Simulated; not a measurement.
# NaTaS3 (model cell, started as cubic perovskite with Ta in the octahedra), mode at q = (-0.5, -0.5, -0.5) of 108.6i cm⁻¹, pattern of space group no. 167: energy from the parent against largest atomic shift, fitted and tested on a withheld row

System: NaTaS3 (model cell, started as cubic perovskite with Ta in the octahedra), mode at q = (-0.5, -0.5, -0.5) of 108.6i cm⁻¹, pattern of space group no. 167, 2 Na, 2 Ta and 6 S in the cell. Cell as run: a = 6.837, b = 6.837, c = 6.837 Å, angles 90.0, 60.0, 60.0°, 10 atoms. From the study “NaTaS3 (model cell, started as cubic perovskite with Ta in the octahedra): a soft mode frozen in”.

Method: DFT PBE, scalar-relativistic, plane waves, PAW; PAW set soft_1. Settings shared by all rows: cutoff 420 eV, Methfessel-Paxton occupations, smearing width 0.2 eV. Each path keeps the symmetry of its pattern, so a lower phase may lie along a pattern not tried. Spin-orbit coupling is left out, which can matter for the heavy elements here. A phonon run warned that its eigensolver left some bands unconverged in a pass. The starting cell was built on a prototype and not taken from a measurement, so the phase need not exist.

Computed values, one withheld:

| largest atomic shift (Å) | energy from the parent (meV/atom) |
| --- | --- |
| 0 | 0.00 |
| 0.04 | -0.59 |
| 0.08 | -2.34 |
| 0.14 | ? |
| 0.22 | -16.82 |
| 0.32 | -32.43 |
| 0.45 | -50.43 |
| 0.6 | -52.58 |

**Question.** Fit the rows given and predict the energy from the parent at largest atomic shift = 0.14 Å.

**Law.** Measured from the parent, where it is zero, the energy is expanded in even powers of the amplitude, as for a mode whose two signs are alike. In symbols, E = c2 u² + c4 u⁴ + c6 u⁶, with energy from the parent in meV/atom.

**Fit.** Least squares on 6 rows gives c2 = -382.843, c4 = 661.999 and c6 = -11.7115.

```
largest atomic shift (Å)  computed      fit  computed − fit
                    0.04     -0.59   -0.611           0.021
                    0.08     -2.34   -2.423           0.083
                    0.22    -16.82  -16.980           0.160
                    0.32    -32.43  -32.274          -0.156
                    0.45    -50.43  -50.477           0.047
                     0.6    -52.58  -52.575          -0.005
```

The quadratic term is negative, so the parent is unstable along this mode; the fit's minimum lies at u = 0.54 Å, 55.6 meV/atom down.

**Prediction.** At largest atomic shift = 0.14 Å the law predicts -7.249 meV/atom. The computed value is -7.06 meV/atom, 0.189 above the prediction. The row lies between fitted rows, so this is an interpolation. The miss is 1.9 times the rms residual of the fit, 0.100.

Wall times in the study that this comes from, which may hold more runs than are used here (PBE, NaTaS3, cutoff 420 eV), all on 4 threads of Arm Neoverse V1, shared host:

| run | atoms | k-mesh | q-mesh | runs | wall time |
| --- | --- | --- | --- | --- | --- |
| SCF | 5 | 4×4×4 | – | 1 | 1.3 s |
| cell relaxation | 5 | 8×8×8 | – | 2 | 5 to 8.2 s each |
| DFPT phonons | 5 | 8×8×8 | – | 1 | 48 s |
| DFPT phonons | 5 | 8×8×8 | 2×2×2 | 1 | 3.6 min |
| SCF | 10 | 8×8×8 | – | 28 | 5.1 to 23 s each |
| cell relaxation | 10 | 8×8×8 | – | 6 | 25 s to 6.2 min each |
| DFPT phonons | 10 | 8×8×8 | – | 2 | 14 to 17 min each |
| cell relaxation | 10 | 6×6×6 | – | 2 | 23 to 29 s each |
| DFPT phonons | 10 | 6×6×6 | – | 2 | 6.4 to 6.6 min each |

[Logs are printed without paths, hosts, clocks, repeated set-up lines and the standing remarks that a program may print on its own settings, such as how far it seeks lower states.]

[Hosts, paths, dates, database ids (printed as entryN), source tags and the programs' standing remarks are cut or masked in the printed files.]
